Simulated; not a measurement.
**Phonons of Tl (P6_3/mmc, 2 atoms in the cell) against volume**

Aim: how the phonons of Tl (P6_3/mmc, 2 atoms in the cell) shift with volume, and the thermal expansion that follows.

Calculated with an electronic-structure code; DFT PBEsol, scalar-relativistic, plane waves, PAW; PAW set soft_1.

### Step 1. Starting point

The structure is hexagonal, space group P6_3/mmc (No. 194). Conventional cell: a = 3.502 Å, b = 3.502 Å, c = 5.393 Å, α = 90.00°, β = 90.00°, γ = 120.00°. Tl has 12 Tl at 3.37 to 3.50 Å nearest.

### Step 2. Phonons on a q mesh

The cell comes from relaxations at this level that are not shown. Stability and thermal properties need the whole zone. Linear response on a 3×3×2 q mesh gives force constants as far as a supercell of that size would.

Input file input.yaml:

```yaml
crystal:
  lattice:
    - [3.5021013998, 0.0, 0.0]
    - [-1.7510506999, 3.0329087789, 0.0]
    - [0.0, 0.0, 5.3931984437]
  atoms:
    - { symbol: Tl, position: [0.3333333333, 0.6666666667, 0.25] }
    - { symbol: Tl, position: [0.6666666667, 0.3333333333, 0.75] }
kpoints:
  mp_grid: { grid: [15, 15, 8] }
hamiltonian:
  xc: pbesol
  pseudopotentials: { kind: paw, paw: { folder: soft_1 }, xc_functional: pbe }
scf:
  occupations: { method: methfessel_paxton, width: 0.2 }
output:
  eigenvalues: true
phonons:
  method: dfpt
  qmesh: [3, 3, 2]
  temperatures: { t_max: 1000, t_step: 50 }
  qpath:
    path:
      - [[0.0, 0.0, 0.0], [0.5, 0.0, 0.0], [0.33333333, 0.33333333, 0.0], [0.0, 0.0, 0.0], [0.0, 0.0, 0.5], [0.5, 0.0, 0.5], [0.33333333, 0.33333333, 0.5], [0.0, 0.0, 0.5]]
      - [[0.5, 0.0, 0.5], [0.5, 0.0, 0.0]]
      - [[0.33333333, 0.33333333, 0.5], [0.33333333, 0.33333333, 0.0]]
    npoints: 10
```

Started as:

```bash
$ dft run input.yaml --threads 4 --pin off --max-ram 10240MiB --backend cpu --events-out ev --progress --plain --runs-dir out
```

Numbers of over 12 decimals in the logs are rounded to 6 here.

Output:

```text
Engine: dft, x86_64-unknown-linux-gnu
Pseudopotentials: kind: paw
Pseudopotential: Tl, paw, valence charge 13, recommended cutoff 420 eV (normal), soft_1/Tl.paw
Functional definition: PBEsol
  exchange = pbesol_x
  correlation = pbesol_c
Crystal: 2 atoms, lattice volume = 57.284 Å³
Basis set: ecut = 420 eV, 1105 PW (Γ), exchange–correlation on 48×48×80 points (8 copies of the dense FFT grid, shifted against one another)
Bands: 17, of which v1, the nominal top of the filled ones, is band 13 counted from 1 (12 counted from 0)
Symmetry: 24 space group operations
k-points: 135 of 1800
Non-local potential: Tl, projectors of the file, l = 0: 2, l = 1: 2, l = 2: 2, l = 3: 1
PAW form: soft (Blöchl's): semilocal exchange-correlation on the pseudo side does not see the compensation charge
PAW frozen core: Tl, regenerated for the run's functional, and the local potential with it (the file was generated under x = pbe(κ = 0.804, μ = 0.219515), c = pbe(β = 0.066725))
PAW one-centre angular grid: Tl, 590 points (default); XC on 64 Gauss nodes
Initial density: superposition of atomic densities (chi_scale 0.1, normalization cell)
Initial wavefunctions: pseudopotential atomic-orbital guess
Functional: x = pbesol(κ = 0.804, μ = 0.123457), c = pbesol(β = 0.046)
SCF iter   1: F=—  HF=-22595.417783 eV  |F-HF|=—  |Δ(HF+E_count)|=         —  Δρ=1.49e-2  dr2=1.88e-1  ethr=3.10e-3  ⟨swp⟩=5.2  Hψ=10411  notcnv=0
preconditioner: auto → Kerker (q_TF=auto, 2.392 Å⁻¹)  [metal: Δε(μ)=0.076 eV  Ē_g=13.364 eV  σ=0.200 eV  W_gap=0.32  n_scr=22 (ndim 8)  ℏωp=25.0 eV  f_vac=0.000  D(μ)=0.65/eV (n_scr^D=2)]
SCF iter   2: F=—  HF=-22595.356591 eV  |F-HF|=—  |Δ(HF+E_count)|=   6.12e-2  S|Δr|=    0.00e0  Δρ=7.88e-3  dr2=5.33e-2  ethr=7.23e-4  ⟨swp⟩=1.9  Hψ=4334  notcnv=0
SCF iter   3: F=—  HF=-22595.339030 eV  |F-HF|=—  |Δ(HF+E_count)|=   1.76e-2  S|Δr|=    0.00e0  Δρ=2.21e-3  dr2=2.70e-3  ethr=2.05e-4  ⟨swp⟩=2.4  Hψ=3708  notcnv=0  defer=2
SCF iter   4: F=—  HF=-22595.338718 eV  |F-HF|=—  |Δ(HF+E_count)|=   3.11e-4  S|Δr|=    0.00e0  Δρ=2.98e-4  dr2=4.31e-5  ethr=1.04e-5  ⟨swp⟩=1.8  Hψ=3807  notcnv=0  defer=6
SCF iter   5: F=—  HF=-22595.338746 eV  |F-HF|=—  |Δ(HF+E_count)|=   2.81e-5  S|Δr|=    0.00e0  Δρ=6.13e-5  dr2=1.73e-6  ethr=1.66e-7  ⟨swp⟩=3.0  Hψ=4045  notcnv=0  defer=6
SCF iter   6: F=—  HF=-22595.338746 eV  |F-HF|=—  |Δ(HF+E_count)|=   1.96e-7  S|Δr|=    0.00e0  Δρ=1.28e-5  dr2=9.54e-8  ethr=6.65e-9  ⟨swp⟩=2.5  Hψ=4038  notcnv=0  defer=6
SCF iter   7: F=—  HF=-22595.338746 eV  |F-HF|=—  |Δ(HF+E_count)|=   5.54e-8  S|Δr|=    0.00e0  Δρ=2.68e-6  dr2=4.76e-9  ethr=3.67e-10  ⟨swp⟩=3.0  Hψ=4046  notcnv=0  defer=6
SCF iter   8: F=—  HF=-22595.338746 eV  |F-HF|=—  |Δ(HF+E_count)|=  6.15e-10  S|Δr|=    0.00e0  Δρ=6.82e-7  dr2=3.78e-10  ethr=1.83e-11  ⟨swp⟩=3.0  Hψ=4107  notcnv=0  defer=6
SCF iter   9: F=—  HF=-22595.338746 eV  |F-HF|=—  |Δ(HF+E_count)|=  5.09e-11  S|Δr|=    0.00e0  Δρ=1.62e-7  dr2=1.51e-11  ethr=1.45e-12  ⟨swp⟩=2.4  Hψ=4019  notcnv=0  defer=6
SCF iter  10: F=-22595.338746 eV  HF=-22595.338746 eV  |F-HF|=7.28e-12  |Δ(HF+E_count)|=    0.00e0  S|Δr|=    0.00e0  Δρ=2.33e-8  dr2=2.60e-13  ethr=1.00e-12  ⟨swp⟩=5.6  Hψ=8765  notcnv=0
SCF 1 converged in 10 iterations: F = -22595.338746 eV  dr2 = 2.60e-13
  greatest PAW one-centre occupation: 0.962 electrons in one spin orbital (limit 2), on the Tl atom at site 1 (counted from 0), in its partial waves of l = 2
NSCF: frozen V_eff on 135 k-points
WARN: eigensolver did not converge in 3 slots of this pass, the one above among them; of largest residual over every band (k=10): 1 band(s) unlocked (lowest unlocked band 16, counted from 0; max residual 9.74e-6 eV among the unlocked bands, 9.74e-6 eV over every band); of lowest unlocked band (k=10): band 16
NSCF: frozen V_eff on 320 k-points
DFPT response loops at q = (0, 0, 0) (fractional): preconditioner auto → Kerker (q_TF=auto, 2.392 Å⁻¹) (partly filled bands, converged f_vac=0.000); β = 1.00, the filter's whole step (`scf.mixing.beta` (0.50) is not read by the response loops under this deck's `scf.mixing.preconditioner`; to damp them name `kerker` or `kerker_dos`, under which they read `scf.mixing.beta`, and type it under 1.00, their step now; both keys bind the ground state too); Broyden in place of MSR1
NSCF: frozen V_eff on 640 k-points
DFPT response loops at q = (0, 0, -0.5) (fractional): mixed as the last ones told, above
NSCF: frozen V_eff on 1200 k-points
DFPT response loops at q = (0, 0.333333, 0) (fractional): mixed as the last ones told, above
NSCF: frozen V_eff on 1200 k-points
DFPT response loops at q = (0, 0.333333, -0.5) (fractional): mixed as the last ones told, above
NSCF: frozen V_eff on 1200 k-points
DFPT response loops at q = (0.333333, 0.333333, 0) (fractional): mixed as the last ones told, above
NSCF: frozen V_eff on 1200 k-points
DFPT response loops at q = (0.333333, 0.333333, -0.5) (fractional): mixed as the last ones told, above
SCF converged after 10 iterations
Stability not checked: this state was not tested for a lower state beside it, because cold or Methfessel-Paxton smearing, or corrected tetrahedra, fill the levels in a way that the test cannot read (fill_not_monotonic; see scf.lower_state_search)
Free energy (F): -22595.338746 eV
Harris-Foulkes:  -22595.338746 eV  (|F-HF|=7.28e-12)
Internal energy: -22595.340175 eV  (E = F + TS)
E sigma→0 (E₀):  -22595.339104 eV
Entropy (-TS):   0.001428 eV (0.714 meV/atom)
Fermi energy:    10.392636 eV
--- Per-component energies (eV) ---
  E_band       = 17.032060
  E_kinetic    = 533.378641
  E_local      = -1621.152226  (includes V_loc(G=0)·N_el)
  E_nonlocal   = 633.569219
  E_hartree    = 599.828579
  E_xc         = -369.484377
  E_vxc        = -247.645463  (∫ρ·V_xc dr)
  E_paw        = -20075.481750  (= ΣΔE_a)
  E_vpaw       = -480.775178  (= ΣTr[D̂ρ^β])
  E_aug_tail   = -0.000084  (compensation charges beyond the density's cutoff)
  E_ewald      = -2296.074842
  E_core_change = 0.076665  (= ΣΔE_core)
  E_smearing   = 0.001428  (= −TS)
  E_closure    = 0.000000  (closes the sum)
  Σ components = -22595.338746   (vs F -22595.338746, Δ=0.00e0)
--- Band table (eV; the first three rows and the last of 135) ---
  k-point 0: bands = [... 9 lower, -0.6295, 0.3423, 5.6535, 7.6715, 17.9071, 17.9071, 20.0870, 20.0870]
  k-point 1: bands = [... 9 lower, -0.6341, 0.4304, 4.8972, 8.6046, 17.9811, 17.9811, 20.0065, 20.0065]
  k-point 2: bands = [... 9 lower, -0.6511, 0.7034, 3.7535, 10.2774, 18.1971, 18.1971, 18.7902, 19.7666]
  k-point 134: bands = [... 9 lower, -0.6275, 6.2208, 6.2208, 9.3615, 9.3615, 10.5829, 10.5829, 18.4356]
--- Phonons (Γ-DFPT): 2 representative perturbations + reference (Σ response iterations 4) ---
  ASR residual: 6.726e-5 → 0.000e0 eV/Å²; symmetrization residual: 5.924e-12 eV/Å²
  ASR residual per site (eV/Å²): 6.73e-5 6.73e-5
  Γ frequencies (cm⁻¹): 0.00 0.00 0.00 33.74 33.74 92.65
--- Phonons (arbitrary-q DFPT): 6 irreducible q on the 3×3×2 mesh ---
  q = [0.0000, 0.0000, 0.0000] (star 1, of the zone-centre solve; hermiticity 1.12e-13, symmetrization 1.84e-12): -0.00 0.00 0.00 33.74 33.74 92.65
  q = [0.0000, 0.0000, -0.5000] (star 1, 2 solved perturbations in 455 linear systems a pass and spin channel, the states on 320 of 1800 k-point pairs; hermiticity 5.13e-11, symmetrization 2.56e-11): 21.73 21.73 21.73 21.73 53.50 53.50
  q = [0.0000, 0.3333, 0.0000] (star 6, 3 solved perturbations on 600 of 1800 k-point pairs; hermiticity 5.45e-6, symmetrization 5.23e-8): 20.92 30.14 45.32 55.95 64.16 72.41
  q = [0.0000, 0.3333, -0.5000] (star 6, 3 solved perturbations on 600 of 1800 k-point pairs; hermiticity 9.58e-6, symmetrization 1.21e-7): 34.50 34.50 34.51 34.51 72.76 72.76
  q = [0.3333, 0.3333, 0.0000] (star 2, 2 solved perturbations in 830 linear systems a pass and spin channel, the states on 600 of 1800 k-point pairs; hermiticity 1.58e-5, symmetrization 3.46e-6): 43.29 50.75 50.75 61.07 61.07 68.28
  q = [0.3333, 0.3333, -0.5000] (star 2, 2 solved perturbations in 830 linear systems a pass and spin channel, the states on 600 of 1800 k-point pairs; hermiticity 1.17e-5, symmetrization 2.00e-6): 22.86 22.86 51.91 51.91 74.10 74.10
  sum rule: each row above includes the acoustic sum rule's correction from the zone centre's row sums; it moved no ω² by more than (0.30 cm⁻¹)²
  mesh force constants: q→R imaginary residual 1.29e-16; ASR residual 6.726e-5 → 0.000e0 eV/Å²; symmetrization residual 1.332e-15 eV/Å²
  interpolated dispersion: 93 rows × 6 modes
  density of states and harmonic sums: on the 21×21×12 q-mesh, interpolated from the force constants of a 3×3×2 supercell (no non-analytic term)
  largest difference from the sums on the solved wave vectors: F 5.55e-2 eV, S 6.96e-5 and C_V 1.41e-5 eV/K
  zero-point energy: 0.017548 eV/cell   skipped modes (ω ≤ 0): 4, of them read as no rigid motion or as one in doubt: 1 (2.268e-3 modes/cell left out, lowest -0.34 cm⁻¹)   left out of the sums: 4.72e-4 of the cell's modes: C_V's classical limit lies that fraction below 3 k_B per atom; for a crystal, a wire or a layer, F and S can be off by more, and a phonons.interpolated_qmesh denser along its periods is the remedy for the sampling
```

Elapsed: 38 s, on 4 threads of AMD EPYC 9R45 (Zen 5), shared host; peak memory 1.7 GiB; 2.4 min of CPU time.

This step gave:

```
volume per atom                                         : 28.64 Å³
gap on the k-mesh                                       : 0 eV
sum-rule residual before enforcement                    : 6.73e-5 eV/Å²
lowest frequency on the path                            : 0 cm⁻¹
point group                                             : 6/mmm
highest frequency on the path or at a solved wavevector : 92.65 cm⁻¹
mean frequency                                          : 47.2 cm⁻¹
Debye temperature (second moment)                       : 94 K
logarithmic mean frequency                              : 42.9 cm⁻¹
highest optical mode at the zone centre (no LO-TO term) : 92.65 cm⁻¹
lowest optical zone-centre mode                         : 33.74 cm⁻¹
lowest mode on the q mesh (acoustic modes at Γ apart)   : 20.92 cm⁻¹
zero-point energy per atom                              : 8.77 meV
heat capacity at 300 K                                  : 24.81 J/(mol atoms K)
vibrational entropy at 300 K                            : 64.35 J/(mol atoms K)
```

Frequencies (cm⁻¹) solved at each irreducible wavevector; negative means imaginary. Frequencies by wavevector, by row:

```tsv
q in reciprocal lattice units	star	mode 1	mode 2	mode 3	mode 4	mode 5	mode 6
0 0 0	1	0	0	0	33.7	33.7	92.7
0 0 -0.5	1	21.7	21.7	21.7	21.7	53.5	53.5
0 0.3333 0	6	20.9	30.1	45.3	56	64.2	72.4
0 0.3333 -0.5	6	34.5	34.5	34.5	34.5	72.8	72.8
0.3333 0.3333 0	2	43.3	50.8	50.8	61.1	61.1	68.3
0.3333 0.3333 -0.5	2	22.9	22.9	51.9	51.9	74.1	74.1
```

Symmetry leaves 6 wavevectors to solve. The lowest mode among them, the acoustic zeros apart, lies at q = (0, 0.333, 0) and is real, 20.9 cm⁻¹.

### Step 3. Relaxing at another volume, volume ratio 0.97

The volume is scaled by 0.97 and held, while shape and atoms relax as far as symmetry allows. The modes can then be followed against volume.

input.yaml, the sections that differ from step 2:

```yaml
crystal:
  lattice:
    - [3.4667242195, 0.0, 0.0]
    - [-1.7333621097, 3.002271242, 0.0]
    - [0.0, 0.0, 5.3387179669]
  atoms:
    - { symbol: Tl, position: [0.3333333333, 0.6666666667, 0.25] }
    - { symbol: Tl, position: [0.6666666667, 0.3333333333, 0.75] }
output:
  forces: true
  stress: true
  eigenvalues: true
relax:
  adjacent_minimum: "off"
  f_tol: 0.001
  max_steps: 60
  cell: { stress_tol: 0.01, fix: [volume] }
# kpoints, hamiltonian, scf: as in step 2
# phonons: removed
```

Output:

```text
[...]
Crystal: 2 atoms, lattice volume = 55.566 Å³
Basis set: ecut = 420 eV, 1091 PW (Γ), exchange–correlation on 48×48×72 points (8 copies of the dense FFT grid, shifted against one another)
Bands: 17, of which v1, the nominal top of the filled ones, is band 13 counted from 1 (12 counted from 0)
Symmetry: 24 space group operations
[...]
k-points: 135 of 1800
[...]
--- Relaxed structure (5 steps of the walk, 5 accepted, 1 SCFs on fresh bases) ---
  F+E_penalty+E_count = -22595.33257491 eV   max|allowed force component| = 4.857e-17 eV/Å   (the final SCF, on the basis selected at the relaxed cell)
  cell:  # Å, volume = 55.5656 Å³
    - [3.454964, -2.8769699420742845e-11, 0]
    - [-1.727482, 2.992087, 0]
    - [0, 0, 5.375124]
  atoms:
    - { symbol: Tl, position: [0.333333, 0.666667, 0.25] }
    - { symbol: Tl, position: [0.666667, 0.333333, 0.750000] }
[key lines of the parts left out:]
SCF converged after 4 iterations
Free energy (F): -22595.332575 eV
Fermi energy:    10.834206 eV
P = ⅓ Tr σ = 1.1827 GPa (11.827 kbar)
```

Wall time 2.9 s (4 threads); peak memory 0.55 GiB; 10 s of CPU time.

Relaxation path:

```tsv
step	energy less that of the first step (eV)	largest force component (eV/Å)	pressure (GPa)	volume (Å³)
1	0.0000	0.0000	1.21	55.57
2	0.0000	0.0000	1.21	55.57
3	-0.0001	0.0000	1.19	55.57
4	-0.0001	0.0000	1.19	55.57
5	-0.0001	0.0000	1.18	55.57
6*	-0.0001	0.0000	1.18	55.57
```

Relaxation steps marked * repeat the geometry before them on a plane-wave basis chosen anew for their cell, so energy and pressure can jump there.

The run keeps the 24 symmetry operations that it works with, so distortions that break them were not tested.

```tsv
conventional cell, symmetrised	before	after	change
a (Å)	3.467	3.455	-0.3 %
b (Å)	3.467	3.455	-0.3 %
c (Å)	5.339	5.375	+0.7 %
volume (Å³/atom)	27.78	27.78	+0.0 %
```

The relaxed structure:

```xyz
2
Lattice="3.4550 0.0000 0.0000 -1.7275 2.9921 0.0000 0.0000 0.0000 5.3751" Properties=species:S:1:pos:R:3 pbc="T T T"
Tl    0.0000    1.9947    1.3438
Tl    1.7275    0.9974    4.0313
```

This step gave:

| Property | Result |
| --- | --- |
| pressure | 1.183 GPa |
| volume per atom | 27.78 Å³ |

The cell grew by 0.0 % in volume.

### Step 4. Phonons at the other volume, volume ratio 0.97

The phonons are repeated at this volume on the same k and q meshes.

input.yaml, the sections that differ from step 3:

```yaml
crystal:
  lattice:
    - [3.4549639531, 0.0, 0.0]
    - [-1.7274819765, 2.9920865526, 0.0]
    - [0.0, 0.0, 5.3751244835]
  atoms:
    - { symbol: Tl, position: [0.3333333333, 0.6666666667, 0.25] }
    - { symbol: Tl, position: [0.6666666667, 0.3333333333, 0.75] }
output:
  eigenvalues: true
phonons:
  method: dfpt
  qmesh: [3, 3, 2]
  temperatures: { t_max: 1000, t_step: 50 }
  qpath:
    path:
      - [[0.0, 0.0, 0.0], [0.5, 0.0, 0.0], [0.33333333, 0.33333333, 0.0], [0.0, 0.0, 0.0], [0.0, 0.0, 0.5], [0.5, 0.0, 0.5], [0.33333333, 0.33333333, 0.5], [0.0, 0.0, 0.5]]
      - [[0.5, 0.0, 0.5], [0.5, 0.0, 0.0]]
      - [[0.33333333, 0.33333333, 0.5], [0.33333333, 0.33333333, 0.0]]
    npoints: 10
# kpoints, hamiltonian, scf: as in step 3
# relax: removed
```

Output:

```text
[...]
Crystal: 2 atoms, lattice volume = 55.566 Å³
Basis set: ecut = 420 eV, 1085 PW (Γ), exchange–correlation on 48×48×72 points (8 copies of the dense FFT grid, shifted against one another)
Bands: 17, of which v1, the nominal top of the filled ones, is band 13 counted from 1 (12 counted from 0)
Symmetry: 24 space group operations
k-points: 135 of 1800
[...]
SCF iter   1: F=—  HF=-22595.416334 eV  |F-HF|=—  |Δ(HF+E_count)|=         —  Δρ=1.57e-2  dr2=1.99e-1  ethr=3.10e-3  ⟨swp⟩=5.2  Hψ=10434  notcnv=0
[...]
SCF iter  10: F=-22595.332575 eV  HF=-22595.332575 eV  |F-HF|=0.00e0  |Δ(HF+E_count)|=  1.09e-11  S|Δr|=    0.00e0  Δρ=2.34e-8  dr2=2.54e-13  ethr=1.00e-12  ⟨swp⟩=5.6  Hψ=8784  notcnv=0
SCF 1 converged in 10 iterations: F = -22595.332575 eV  dr2 = 2.54e-13
[...]
NSCF: frozen V_eff on 135 k-points
[...]
SCF converged after 10 iterations
[...]
Free energy (F): -22595.332575 eV
[...]
Internal energy: -22595.332707 eV  (E = F + TS)
E sigma→0 (E₀):  -22595.332608 eV
Entropy (-TS):   0.000132 eV (0.066 meV/atom)
Fermi energy:    10.834206 eV
[...]
--- Band table (eV; the first three rows and the last of 135) ---
  k-point 0: bands = [... 9 lower, -0.1870, 0.5798, 6.0261, 7.9588, 18.6735, 18.6735, 20.8896, 20.8896]
  k-point 1: bands = [... 9 lower, -0.1922, 0.6691, 5.2326, 8.9306, 18.7475, 18.7475, 20.8054, 20.8054]
  k-point 2: bands = [... 9 lower, -0.2109, 0.9470, 4.0591, 10.6382, 18.9639, 18.9639, 19.2644, 20.5565]
  k-point 134: bands = [... 9 lower, -0.1818, 6.7457, 6.7457, 9.7827, 9.7827, 11.0068, 11.0068, 18.9634]
[...]
ASR residual: 5.685e-5 → 0.000e0 eV/Å²; symmetrization residual: 2.590e-10 eV/Å²
  ASR residual per site (eV/Å²): 5.69e-5 5.69e-5
  Γ frequencies (cm⁻¹): 0.00 0.00 0.00 33.66 33.66 95.96
--- Phonons (arbitrary-q DFPT): 6 irreducible q on the 3×3×2 mesh ---
[...]
interpolated dispersion: 93 rows × 6 modes
[...]
zero-point energy: 0.018643 eV/cell   skipped modes (ω ≤ 0): 3   left out of the sums: 9.45e-5 of the cell's modes: C_V's classical limit lies that fraction below 3 k_B per atom; for a crystal, a wire or a layer, F and S can be off by more, and a phonons.interpolated_qmesh denser along its periods is the remedy for the sampling
```

Elapsed: 36 s, on 4 threads; peak memory 1.6 GiB.

Numbers from this step:

| Quantity | Value |
| --- | --- |
| sum-rule residual before enforcement | 5.69e-5 eV/Å² |
| highest frequency on the path or at a solved wavevector | 96 cm⁻¹ |
| mean frequency | 50.1 cm⁻¹ |
| Debye temperature (second moment) | 100 K |
| logarithmic mean frequency | 45.6 cm⁻¹ |
| highest optical mode at the zone centre (no LO-TO term) | 95.96 cm⁻¹ |
| lowest optical zone-centre mode | 33.66 cm⁻¹ |
| lowest mode on the q mesh (acoustic modes at Γ apart) | 21.8 cm⁻¹ |
| zero-point energy per atom | 9.32 meV |
| heat capacity at 300 K | 24.80 J/(mol atoms K) |
| vibrational entropy at 300 K | 62.91 J/(mol atoms K) |

Frequencies (cm⁻¹) solved at each irreducible wavevector; negative means imaginary. Frequencies by wavevector, by row:

```tsv
q in reciprocal lattice units	star	mode 1	mode 2	mode 3	mode 4	mode 5	mode 6
0 0 0	1	0	0	0	33.7	33.7	96
0 0 -0.5	1	21.9	21.9	21.9	21.9	56.6	56.6
0 0.3333 0	6	21.8	31.3	47.5	60.3	69.1	76.1
0 0.3333 -0.5	6	36.1	36.1	37.4	37.4	76.9	76.9
0.3333 0.3333 0	2	47.8	53.5	53.5	65.5	65.5	73.1
0.3333 0.3333 -0.5	2	25.9	25.9	56.7	56.7	78.6	78.6
```

The highest optical mode at the zone centre (no LO-TO term) is 96.0 cm⁻¹, +3.3 cm⁻¹ against the base run.

(Part 1 of 2 ends here.)

[Logs are printed without paths, hosts, clocks, repeated set-up lines and the standing remarks that a program may print on its own settings, such as how far it seeks lower states.]

[Hosts, paths, dates, database ids (printed as entryN), source tags and the programs' standing remarks are cut or masked in the printed files.]
